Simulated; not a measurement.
Entries from a set of simulations; values are calculated unless marked as measured.

```
! title: Stack of Cl-GaAs-Cl chair under H-GaAs-H chair, shifted by a third of the diagonal in a perpendicular field
! method: plane-wave DFT, PBE-D3(BJ), built-in PAW (and 3 further levels or steps)
! program: unnamed code
! settings of one run: cutoff 420 eV, 12×12×1 k-mesh, smearing width 0.05 eV, 2 layers
! cost: 11 runs, 11 min in all on 4 threads of Arm Neoverse V2, shared host (the runs of this entry)
! notes: The program’s warnings: xc potential rough in thin density. There is no gap over 0.03 eV, with or without the field. The field series itself is without spin-orbit coupling.
! gap without field: none
! work function, upper face: 6.01 eV
! step between the vacuum levels: 1.59 eV
! equivalent conductor thickness, atoms held: 10.7 Å
! largest split over 2k that stays linear in k at 0 V/Å: 0.163 eV Å
! largest split over 2k that stays linear in k at -0.2 V/Å: 0.167 eV Å
CELL_PARAMETERS angstrom
4.08713 0.00000 0.00000
-2.04356 3.53956 0.00000
0.00000 0.00000 28.78091
ATOMIC_POSITIONS crystal
Cl 0.66667 0.33333 0.31271
As 0.66667 0.33333 0.38870
Ga 0.33333 0.66667 0.41389
Cl 0.33333 0.66667 0.48916
H 0.00000 0.00000 0.55316
As 0.00000 0.00000 0.60580
Ga 0.66667 0.33333 0.63305
H 0.66667 0.33333 0.68729
```

[Logs are printed without paths, hosts, clocks, repeated set-up lines and the standing remarks that a program may print on its own settings, such as how far it seeks lower states.]

[Hosts, paths, dates, database ids (printed as entryN), source tags and the programs' standing remarks are cut or masked in the printed files.]

[Maps of the electrostatic potential energy from the program leave out the sawtooth potential of an applied field or a dipole correction, so their vacuum need not be flat; planar profiles and work functions include it.]
